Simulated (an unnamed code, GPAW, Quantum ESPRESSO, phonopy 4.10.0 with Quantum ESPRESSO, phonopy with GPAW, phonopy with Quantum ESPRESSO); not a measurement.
# AlSi3 (Fm-3m): what a setting does to phonons from forces

Wanted: convergence of finite-displacement phonons of AlSi3 (Fm-3m).

Method: DFT PBE, scalar-relativistic, plane waves, JTH PAW pseudopotentials (first level), in Quantum ESPRESSO 7.5.

The structure was built from a prototype and need not be the compound's stable phase.

### Step 1. Set-up

The structure is cubic, space group Fm-3m (No. 225). Conventional cell: a = 6.181 Å, b = 6.181 Å, c = 6.181 Å, α = 90.00°, β = 90.00°, γ = 90.00°. Nearest to Al lie 8 Si at 2.68 Å. Nearest to Si lie 8 Si at 2.68 Å. Si has 4 Si at 2.68 Å and 4 Al at 2.68 Å nearest. Farther neighbours are not listed.

### Step 2. A first look

A cheap run with smearing and empty bands tells whether the crystal has a gap, which sets the smearing width and the k meshes later on.

This step: DFT PBE, scalar-relativistic, plane waves, PAW; PAW set soft_1 (unnamed code).

input.yaml

```yaml
crystal:
  lattice:
    - [-3.09057142, 0.0, 3.09057142]
    - [0.0, 3.09057142, 3.09057142]
    - [-3.09057142, 3.09057142, 0.0]
  atoms:
    - { symbol: Al, position: [0.0, 0.0, 0.0] }
    - { symbol: Si, position: [0.5, 0.5, 0.5] }
    - { symbol: Si, position: [0.75, 0.75, 0.75] }
    - { symbol: Si, position: [0.25, 0.25, 0.25] }
kpoints:
  mp_grid: { grid: [6, 6, 6] }
hamiltonian:
  xc: pbe
  pseudopotentials: { kind: paw, paw: { folder: soft_1 } }
scf:
  occupations: { method: gaussian, width: 0.1 }
output:
  forces: true
  stress: true
  eigenvalues: true
```

Command:

```sh
$ dft run input.yaml --threads 4 --pin off --max-ram 9216MiB --backend cpu --events-out ev --progress --plain --runs-dir out
```

Numbers of over 12 decimals in the logs are rounded to 6 here.

What it wrote:

```text
Engine: dft, aarch64-unknown-linux-gnu
Pseudopotentials: kind: paw
Pseudopotential: Al, paw, valence charge 3, recommended cutoff 420 eV (normal), soft_1/Al.paw
Pseudopotential: Si, paw, valence charge 4, recommended cutoff 420 eV (normal), soft_1/Si.paw
Functional definition: PBE
  parameter kappa = 0.804
  parameter beta = 0.066725
  exchange = pbe_x(kappa = kappa, mu = beta*pi^2/3)
  correlation = pbe_c(beta = beta)
Crystal: 4 atoms, lattice volume = 59.040 Å³
Basis set: ecut = 420 eV, 1139 PW (Γ), exchange–correlation on 60×60×60 points (8 copies of the dense FFT grid, shifted against one another)
Bands: 12, of which v1, the nominal top of the filled ones, is band 8 counted from 1 (7 counted from 0)
Symmetry: 48 space group operations
Space group: Fm-3m (ITA 225), of the structure as read, at distance tolerance 3.9e-5 Å
k-points: 16 of 216
Non-local potential: Al, projectors of the file, l = 0: 2, l = 1: 2, l = 2: 1
[...]
E_smearing   = -0.017073  (= −TS)
  E_closure    = -0.000000  (closes the sum)
  Σ components = -2443.159457   (vs F -2443.159457, Δ=0.00e0)
--- Forces (eV/Å), atoms counted from 1 ---
  atom   1  Al     0.00000000     0.00000000    -0.00000000
  atom   2  Si     0.00000000     0.00000000    -0.00000000
  atom   3  Si     0.00000000    -0.00000000    -0.00000000
  atom   4  Si     0.00000000     0.00000000     0.00000000
  max |Σ_I F_I| component: 9.25e-18 eV/Å
--- Stress (GPa, compression-positive) ---
        2.577271      -0.000000       0.000000
       -0.000000       2.577271      -0.000000
        0.000000      -0.000000       2.577271
  P = ⅓ Tr σ = 2.5773 GPa (25.773 kbar)
--- Band table (eV; the first three rows and the last of 16) ---
  k-point 0: bands = [... 4 lower, 7.2185, 7.7533, 7.7533, 7.7533, 8.0685, 10.3003, 10.3003, 10.3003]
  k-point 1: bands = [... 4 lower, 6.5668, 8.5272, 8.5658, 8.5658, 9.5138, 9.5138, 9.6413, 11.3084]
  k-point 2: bands = [... 4 lower, 6.2327, 7.5789, 7.5789, 7.9061, 11.1033, 11.2168, 11.2168, 15.3344]
  k-point 15: bands = [... 4 lower, 6.3879, 7.1915, 9.8722, 10.7083, 13.3450, 14.2900, 14.3932, 15.1099]
[key lines of the parts left out:]
SCF converged after 6 iterations
Free energy (F): -2443.159457 eV
Fermi energy:    10.053907 eV
```

Elapsed: 0.43 s, on 4 threads of Arm Neoverse V1, shared host; peak memory 0.28 GiB; 1.1 s of CPU time.

Worked out from the results:

- pressure: 2.577 GPa
- volume per atom: 14.76 Å³
- gap on the k-mesh: 0 eV

No gap opens on this mesh, so smearing is kept; the start stands at 2.6 GPa.

### Step 3. The level's own cell, Quantum ESPRESSO PBE

A level has its own equilibrium cell, which is sought here; levels that aren't relaxed below take the first one's cell. Plane waves with JTH PAW potentials: the basis doesn't move with the atoms and converges with the cutoff.

This step: DFT PBE, scalar-relativistic, plane waves, JTH PAW pseudopotentials (Quantum ESPRESSO 7.5).

relax.py

```python
import os
import numpy as np
from ase.io import read, write
from ase.calculators.espresso import Espresso, EspressoProfile
from ase.constraints import FixSymmetry
from ase.optimize import BFGS
from ase.filters import FrechetCellFilter

def calculator(label):
    return Espresso(profile=EspressoProfile(command='mpirun -n 4 pw.x -nk 4', pseudo_dir=os.path.abspath('pseudo')), directory=label,
                    pseudopotentials={'Al': 'Al.upf', 'Si': 'Si.upf'}, kpts=(12, 12, 12),
                    input_data=dict(ecutwfc=54.0, ecutrho=270.0, occupations='smearing', smearing='fd', degauss=0.00735, conv_thr=1e-10,
                                    mixing_beta=0.7, electron_maxstep=200, tprnfor=True, tstress=True, disk_io='none'))

atoms = read('POSCAR')
atoms.set_constraint(FixSymmetry(atoms, symprec=1e-3))
atoms.calc = calculator('relax')
opt = BFGS(FrechetCellFilter(atoms), trajectory='relax.traj')
if not opt.run(fmax=0.002, steps=80):
    raise RuntimeError('relaxation not converged')
print('cell', atoms.cell.cellpar().round(4), 'volume per atom', round(atoms.get_volume() / len(atoms), 4))
```

POSCAR

```
Al Si
 1.0000000000000000
    -3.0905714199999998    0.0000000000000000    3.0905714199999998
     0.0000000000000000    3.0905714199999998    3.0905714199999998
    -3.0905714199999998    3.0905714199999998    0.0000000000000000
 Al  Si 
   1   3
Direct
 -0.0000000000000000  0.0000000000000000 -0.0000000000000000
  0.5000000000000000  0.5000000000000000  0.5000000000000000
  0.7500000000000000  0.7500000000000000  0.7500000000000000
  0.2500000000000000  0.2500000000000000  0.2500000000000000
```

Command:

```sh
$ python relax.py
```

What it wrote:

```text
[clock times left out]
Step          Energy          fmax
BFGS:    0    -2443.048728        0.284809
BFGS:    1    -2443.052043        0.258153
BFGS:    2    -2443.067953        0.009647
BFGS:    3    -2443.067976        0.000322
cell [ 4.4202  4.4202  4.4202 60.     60.     60.    ] volume per atom 15.2667
```

Step by step:

| step | energy less that of the first step (eV) | volume (Å³) |
| --- | --- | --- |
| 1 | 0.0000 | 59.04 |
| 2 | -0.0033 | 59.22 |
| 3 | -0.0192 | 61.00 |
| 4 | -0.0192 | 61.07 |

| conventional cell, symmetrised | before | after | change |
| --- | --- | --- | --- |
| a (Å) | 6.181 | 6.251 | +1.1 % |
| b (Å) | 6.181 | 6.251 | +1.1 % |
| c (Å) | 6.181 | 6.251 | +1.1 % |
| volume (Å³/atom) | 14.76 | 15.27 | +3.4 % |

Final coordinates:

```xyz
4
Lattice="-3.1255 0.0000 3.1255 0.0000 3.1255 3.1255 -3.1255 3.1255 0.0000" Properties=species:S:1:pos:R:3 pbc="T T T"
Al    0.0000    0.0000    0.0000
Si   -3.1255    3.1255    3.1255
Si   -4.6883    4.6883    4.6883
Si   -1.5628    1.5628    1.5628
```

Numbers from this step:

* volume per atom: 15.27 Å³

The cutoff is raised for this step, since the stress converges more slowly than the forces and a low one would shrink the cell.

### Step 4. Displaced cells, Quantum ESPRESSO PBE (own cell)

At the zone centre all cells move alike, so single atoms of the unit cell are moved, by 0.02 Å along the few directions that symmetry leaves unlike. A plane-wave run of another program serves as the yardstick of the series.

forces.py

```python
import os
import numpy as np
from ase.io import read, write
from ase.calculators.espresso import Espresso, EspressoProfile
from glob import glob

def calculator(label):
    return Espresso(profile=EspressoProfile(command='mpirun -n 4 pw.x -nk 4', pseudo_dir=os.path.abspath('pseudo')), directory=label,
                    pseudopotentials={'Al': 'Al.upf', 'Si': 'Si.upf'}, kpts=(12, 12, 12),
                    input_data=dict(ecutwfc=40.0, ecutrho=200.0, occupations='smearing', smearing='fd', degauss=0.00735, conv_thr=1e-10,
                                    mixing_beta=0.7, electron_maxstep=200, tprnfor=True, tstress=False, disk_io='none'))

forces = []
for name in sorted(glob('POSCAR-*')):
    atoms = read(name, format='vasp')
    atoms.calc = calculator(name.replace('POSCAR', 'disp'))
    forces.append(atoms.get_forces())
    print(name, 'energy', round(atoms.get_potential_energy(), 6), 'eV  largest force', round(float(abs(forces[-1]).max()), 5), 'eV/A', flush=True)
np.save('forces.npy', np.array(forces))
```

POSCAR

```
Al Si
 1.0000000000000000
    -3.1255379999999997    0.0000000000000000    3.1255379999999984
     0.0000000000000000    3.1255379999999962    3.1255379999999970
    -3.1255379999999997    3.1255379999999979    0.0000000000000000
 Al  Si 
   1   3
Direct
 -0.0000000000000000  0.0000000000000000  0.0000000000000000
  0.5000000000000000  0.5000000000000001  0.5000000000000000
  0.7500000000000001  0.7500000000000001  0.7500000000000001
  0.2500000000000000  0.2500000000000001  0.2500000000000000
```

displace.py

```python
import phonopy
from phonopy.interface.calculator import read_crystal_structure, write_supercells_with_displacements

cell, info = read_crystal_structure('POSCAR', interface_mode='vasp')
ph = phonopy.Phonopy(cell, supercell_matrix=[1, 1, 1], primitive_matrix='P')
ph.generate_displacements(distance=0.02)
write_supercells_with_displacements('vasp', ph.supercell, ph.supercells_with_displacements)
ph.save('phonopy_disp.yaml')
print(len(ph.supercells_with_displacements), 'displaced supercells of', len(ph.supercell), 'atoms')
```

Command:

```sh
$ python displace.py
$ python forces.py
```

What it wrote:

```text
POSCAR-001 energy -2443.067021 eV  largest force 0.05632 eV/A
POSCAR-002 energy -2443.067388 eV  largest force 0.03005 eV/A
POSCAR-003 energy -2443.067329 eV  largest force 0.03427 eV/A
```

The largest force components lie between 0.030 and 0.056 eV/Å. The forces are taken at 40 Ry, well under the cutoff of the relaxation, so they carry a larger basis error.

### Step 5. From forces to phonons, Quantum ESPRESSO PBE (own cell)

Forces over shifts give the constants, symmetry fills in the rest, and the drift of the forces is removed so that the acoustic modes vanish at Γ.

phonons.py

```python
import numpy as np
import phonopy

ph = phonopy.load('phonopy_disp.yaml', produce_fc=False, is_nac=False)
f = np.load('forces.npy')
ph.forces = f - f.mean(axis=1, keepdims=True)
ph.produce_force_constants()
ph.symmetrize_force_constants()
ph.run_qpoints([[0, 0, 0]])
print('THz', np.round(ph.qpoints.frequencies[0], 3))
ph.set_irreps([0, 0, 0], degeneracy_tolerance=0.05)
ph.show_irreps()
```

Command:

```sh
$ python phonons.py
```

What it wrote:

```text
THz [-0.     0.     0.     4.559  4.559  4.559  4.966  4.966  4.966  7.163
  7.163  7.163]

-------------------------------
  Irreducible representations
-------------------------------
q-point: [0. 0. 0.]
Point group: m-3m
Point group at q-point: m-3m

Original rotation matrices:

     1         2         3         4         5         6
 --------  --------  --------  --------  --------  --------
  1  0  0  -1  0  0   1  1  1  -1 -1 -1   0  1  0   0 -1  0
  0  1  0   0 -1  0   0  0 -1   0  0  1   1  0  0  -1  0  0
  0  0  1   0  0 -1  -1  0  0   1  0  0  -1 -1 -1   1  1  1

     7         8         9        10        11        12
 --------  --------  --------  --------  --------  --------
  0  0 -1   0  0  1   0  0  1   0  0 -1  -1  0  0   1  0  0
  1  1  1  -1 -1 -1  -1 -1 -1   1  1  1   0 -1  0   0  1  0
  0 -1  0   0  1  0   1  0  0  -1  0  0   1  1  1  -1 -1 -1

    13        14        15        16        17        18
 --------  --------  --------  --------  --------  --------
 -1 -1 -1   1  1  1   0 -1  0   0  1  0   0  0  1   0  0 -1
  0  0  1   0  0 -1  -1  0  0   1  0  0   0  1  0   0 -1  0
  0  1  0   0 -1  0   0  0 -1   0  0  1  -1 -1 -1   1  1  1

    19        20        21        22        23        24
 --------  --------  --------  --------  --------  --------
 -1  0  0   1  0  0  -1 -1 -1   1  1  1   0 -1  0   0  1  0
  0  0 -1   0  0  1   1  0  0  -1  0  0   1  1  1  -1 -1 -1
  0 -1  0   0  1  0   0  0  1   0  0 -1  -1  0  0   1  0  0

    25        26        27        28        29        30
 --------  --------  --------  --------  --------  --------
  1  0  0  -1  0  0   1  1  1  -1 -1 -1   0  1  0   0 -1  0
 -1 -1 -1   1  1  1   0 -1  0   0  1  0   0  0  1   0  0 -1
  0  1  0   0 -1  0   0  0 -1   0  0  1   1  0  0  -1  0  0

    31        32        33        34        35        36
 --------  --------  --------  --------  --------  --------
  0  0 -1   0  0  1  -1 -1 -1   1  1  1   0 -1  0   0  1  0
[...]
37        38        39        40        41        42
 --------  --------  --------  --------  --------  --------
[...]
43        44        45        46        47        48
 --------  --------  --------  --------  --------  --------
[...]
Transformation matrix:

-0.500  0.000 -0.500
 0.000  0.500  0.500
 0.500  0.500  0.000

Rotation matrices after transformation matrix:

     E         i        C4        S4       C4^2       sgh
 --------  --------  --------  --------  --------  --------
[...]
C4        S4       C4^2       sgh       C2        sgd
 --------  --------  --------  --------  --------  --------
[...]
C4^2       sgh       C2        sgd       C3        S6
 --------  --------  --------  --------  --------  --------
[...]
C2        sgd       C3        S6        C4        S4
 --------  --------  --------  --------  --------  --------
[...]
C3        S6        C2        sgd       C3        S6
 --------  --------  --------  --------  --------  --------
[...]
C4        S4        C3        S6        C4        S4
 --------  --------  --------  --------  --------  --------
[...]
0  1  0   0 -1  0   0  0  1   0  0 -1   0  0  1   0  0 -1
  1  0  0  -1  0  0   1  0  0  -1  0  0   0 -1  0   0  1  0

    C3        S6        C2        sgd       C3        S6
 --------  --------  --------  --------  --------  --------
  0 -1  0   0  1  0  -1  0  0   1  0  0   0 -1  0   0  1  0
  0  0  1   0  0 -1   0  0  1   0  0 -1   0  0 -1   0  0  1
 -1  0  0   1  0  0   0  1  0   0 -1  0   1  0  0  -1  0  0

    C2        sgd       C3        S6        C4        S4
 --------  --------  --------  --------  --------  --------
 -1  0  0   1  0  0   0  1  0   0 -1  0   1  0  0  -1  0  0
  0  0 -1   0  0  1   0  0 -1   0  0  1   0  0 -1   0  0  1
  0 -1  0   0  1  0  -1  0  0   1  0  0   0  1  0   0 -1  0

Character table:

  1 (   0.000): T1u
    ( 3,   0.0) ( 3, 180.0) ( 1,   0.0) ( 1, 180.0) ( 1, 180.0) ( 1,   0.0)
    ( 1,   0.0) ( 1, 180.0) ( 1, 180.0) ( 1,   0.0) ( 1, 180.0) ( 1,   0.0)
    ( 1, 180.0) ( 1,   0.0) ( 1, 180.0) ( 1,   0.0) ( 0,   0.0) ( 0,   0.0)
    ( 1, 180.0) ( 1,   0.0) ( 0,   0.0) ( 0,   0.0) ( 1,   0.0) ( 1, 180.0)
    ( 0,   0.0) ( 0,   0.0) ( 1, 180.0) ( 1,   0.0) ( 0,   0.0) ( 0,   0.0)
    ( 1,   0.0) ( 1, 180.0) ( 0,   0.0) ( 0,   0.0) ( 1,   0.0) ( 1, 180.0)
    ( 0,   0.0) ( 0,   0.0) ( 1, 180.0) ( 1,   0.0) ( 0,   0.0) ( 0,   0.0)
    ( 1, 180.0) ( 1,   0.0) ( 0,   0.0) ( 0,   0.0) ( 1,   0.0) ( 1, 180.0)

  4 (   4.559): T2g
    ( 3,   0.0) ( 3,   0.0) ( 1, 180.0) ( 1, 180.0) ( 1, 180.0) ( 1, 180.0)
    ( 1, 180.0) ( 1, 180.0) ( 1, 180.0) ( 1, 180.0) ( 1,   0.0) ( 1,   0.0)
    ( 1, 180.0) ( 1, 180.0) ( 1,   0.0) ( 1,   0.0) ( 0,   0.0) ( 0,   0.0)
    ( 1,   0.0) ( 1,   0.0) ( 0,   0.0) ( 0,   0.0) ( 1, 180.0) ( 1, 180.0)
    ( 0,   0.0) ( 0,   0.0) ( 1,   0.0) ( 1,   0.0) ( 0,   0.0) ( 0,   0.0)
    ( 1, 180.0) ( 1, 180.0) ( 0,   0.0) ( 0,   0.0) ( 1, 180.0) ( 1, 180.0)
    ( 0,   0.0) ( 0,   0.0) ( 1,   0.0) ( 1,   0.0) ( 0,   0.0) ( 0,   0.0)
    ( 1,   0.0) ( 1,   0.0) ( 0,   0.0) ( 0,   0.0) ( 1, 180.0) ( 1, 180.0)

  7 (   4.966): T1u
[...]
10 (   7.163): T1u
    ( 3,   0.0) ( 3, 180.0) ( 1,   0.0) ( 1, 180.0) ( 1, 180.0) ( 1,   0.0)
    ( 1,   0.0) ( 1, 180.0) ( 1, 180.0) ( 1,   0.0) ( 1, 180.0) ( 1,   0.0)
    ( 1, 180.0) ( 1,   0.0) ( 1, 180.0) ( 1,   0.0) ( 0,   0.0) ( 0,   0.0)
    ( 1, 180.0) ( 1,   0.0) ( 0,   0.0) ( 0,   0.0) ( 1,   0.0) ( 1, 180.0)
    ( 0,   0.0) ( 0,   0.0) ( 1, 180.0) ( 1,   0.0) ( 0,   0.0) ( 0,   0.0)
    ( 1,   0.0) ( 1, 180.0) ( 0,   0.0) ( 0,   0.0) ( 1,   0.0) ( 1, 180.0)
    ( 0,   0.0) ( 0,   0.0) ( 1, 180.0) ( 1,   0.0) ( 0,   0.0) ( 0,   0.0)
    ( 1, 180.0) ( 1,   0.0) ( 0,   0.0) ( 0,   0.0) ( 1,   0.0) ( 1, 180.0)
```

Numbers from this step:

```yaml
highest_optical_zone_centre_mode_no_lo_to_term: 238.9 cm⁻¹
lowest_optical_zone_centre_mode: 152.1 cm⁻¹
```

No LO-TO term; unit eigenvectors of the mass-weighted matrix. The modes at Γ (shares of kinetic energy by element, %):

| mode | frequency (cm⁻¹) | symmetry | Al % | Si % |
| --- | --- | --- | --- | --- |
| 1 | 0.0 | T1u | 24 | 76 |
| 2 | 0.0 | T1u | 24 | 76 |
| 3 | 0.0 | T1u | 24 | 76 |
| 4 | 152.1 | T2g | 0 | 100 |
| 5 | 152.1 | T2g | 0 | 100 |
| 6 | 152.1 | T2g | 0 | 100 |
| 7 | 165.7 | T1u | 10 | 90 |
| 8 | 165.7 | T1u | 10 | 90 |
| 9 | 165.7 | T1u | 10 | 90 |
| 10 | 238.9 | T1u | 66 | 34 |
| 11 | 238.9 | T1u | 66 | 34 |
| 12 | 238.9 | T1u | 66 | 34 |

Displacements in mode 5 (152.1 cm⁻¹), the largest set to 1:
```
Al1  0.00  0.00  0.00
Si2  0.00  0.00  0.00
Si3  0.00  0.00  1.00
Si4  0.00  0.00 -1.00
```

Displacements in mode 12 (238.9 cm⁻¹), the largest set to 1:
```
Al1  0.00 -0.27  1.00
Si2  0.00 -0.01  0.04
Si3  0.00  0.13 -0.50
Si4  0.00  0.13 -0.50
```

The lowest optical mode at Γ lies at 152 cm⁻¹.

### Step 6. Forces on displaced atoms, grid spacing 0.13 Å

On a coarse grid the energy ripples as an atom moves between points, which second derivatives magnify. Atomic orbitals (sz(dzp)) on a grid make a smaller and less complete basis than plane waves.

This step: DFT PBE, scalar-relativistic, numerical atomic orbitals (sz(dzp)), GPAW PAW setups (GPAW 26.7.0).

forces.py

```python
import os
import numpy as np
from ase.io import read, write
from gpaw import GPAW, FermiDirac
from glob import glob
from ase.parallel import parprint, world

def calculator(label):
    return GPAW(mode='lcao', basis='sz(dzp)', h=0.13, xc='PBE', kpts={'size': (12, 12, 12), 'gamma': True},
                occupations=FermiDirac(0.1), convergence={'density': 1e-7}, maxiter=200, txt=label + '.txt')

forces = []
for name in sorted(glob('POSCAR-*')):
    atoms = read(name, format='vasp')
    atoms.calc = calculator(name.replace('POSCAR', 'disp'))
    forces.append(atoms.get_forces())
    parprint(name, 'energy', round(atoms.get_potential_energy(), 6), 'eV  largest force', round(float(abs(forces[-1]).max()), 5), 'eV/A', flush=True)
if world.rank == 0:
    np.save('forces.npy', np.array(forces))
```

POSCAR is that of step 4.

displace.py is that of step 4.

Command:

```sh
$ python displace.py
$ mpirun -n 4 gpaw python forces.py
```

What it wrote:

```text
POSCAR-001 energy -14.170836 eV  largest force 0.09763 eV/A
POSCAR-002 energy -14.171015 eV  largest force 0.08376 eV/A
```

The run was cut off at its time limit.

The time allotted to this level ran out, so this level gives no phonons.

### Step 7. Forces on displaced atoms, grid spacing 0.28 Å

forces.py, as its differences from that of step 6:

```diff
@@ -8,3 +8,3 @@
 def calculator(label):
-    return GPAW(mode='lcao', basis='sz(dzp)', h=0.13, xc='PBE', kpts={'size': (12, 12, 12), 'gamma': True},
+    return GPAW(mode='lcao', basis='sz(dzp)', h=0.28, xc='PBE', kpts={'size': (12, 12, 12), 'gamma': True},
                 occupations=FermiDirac(0.1), convergence={'density': 1e-7}, maxiter=200, txt=label + '.txt')
```

POSCAR is that of step 6.

displace.py is that of step 6.

What it wrote:

```text
POSCAR-001 energy -13.843646 eV  largest force 0.08533 eV/A
POSCAR-002 energy -13.843524 eV  largest force 0.08384 eV/A
POSCAR-003 energy -13.843034 eV  largest force 0.07952 eV/A
```

The largest force components lie between 0.080 and 0.085 eV/Å. The forces don't sum to zero: up to 0.012 eV/Å is left over, a ripple of the grid that the frequencies inherit.

(Part 1 of 2 ends here.)

[Host names and launcher messages were left out of these logs when they were recorded.]

[Logs are printed without paths, hosts, clocks, repeated set-up lines and the standing remarks that a program may print on its own settings, such as how far it seeks lower states.]

[Hosts, paths, dates, database ids (printed as entryN), source tags and the programs' standing remarks are cut or masked in the printed files.]
